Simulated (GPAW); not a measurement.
Records of electronic-structure calculations.

```
! title: Conductance along a series: a Ga chain with one bond drawn out
! method: GPAW LCAO, PAW setups; Landauer transmission from Green's functions with principal layers (ASE), zero bias
! program: GPAW 26.7.0
! settings of one run: stretch 0.2 Å, DZP basis, PBE, grid spacing 0.2 Å, smearing width 0.1 eV, energies (-2, 2, 0.05) eV, broadening 0.0001 eV, 15 k-points along the leads, period 7.65 Å, temperature 300 K, bias (0.1, 0.2, 0.5, 1, 1.5, 2) V
! cost: 9 runs, 4.6 min in all on 1 thread of Arm Neoverse V2, shared host (the runs of this entry)
! notes: The geometry was built from estimated bond lengths and not relaxed, so the numbers describe this model structure. The currents use the zero-bias T(E) throughout, which holds only while the bias is small against the distance to the nearest feature. Atomic orbitals end short of the vacuum, so tunnelling across a wide gap comes out too low.
! conductance, first and last member: 2.92 and 0.0218 G₀
! largest and smallest: 2.92 and 0.0218 G₀
CELL_PARAMETERS angstrom
9.00000 0.00000 0.00000
0.00000 9.00000 0.00000
0.00000 0.00000 25.70000
ATOMIC_POSITIONS crystal
Ga 0.50000 0.50000 0.04961
Ga 0.50000 0.50000 0.14883
Ga 0.50000 0.50000 0.24805
Ga 0.50000 0.50000 0.34728
Ga 0.50000 0.50000 0.44650
Ga 0.50000 0.50000 0.55350
Ga 0.50000 0.50000 0.65272
Ga 0.50000 0.50000 0.75195
Ga 0.50000 0.50000 0.85117
Ga 0.50000 0.50000 0.95039
```

[Logs are printed without paths, hosts, clocks, repeated set-up lines and the standing remarks that a program may print on its own settings, such as how far it seeks lower states.]

[Hosts, paths, dates, database ids (printed as entryN), source tags and the programs' standing remarks are cut or masked in the printed files.]
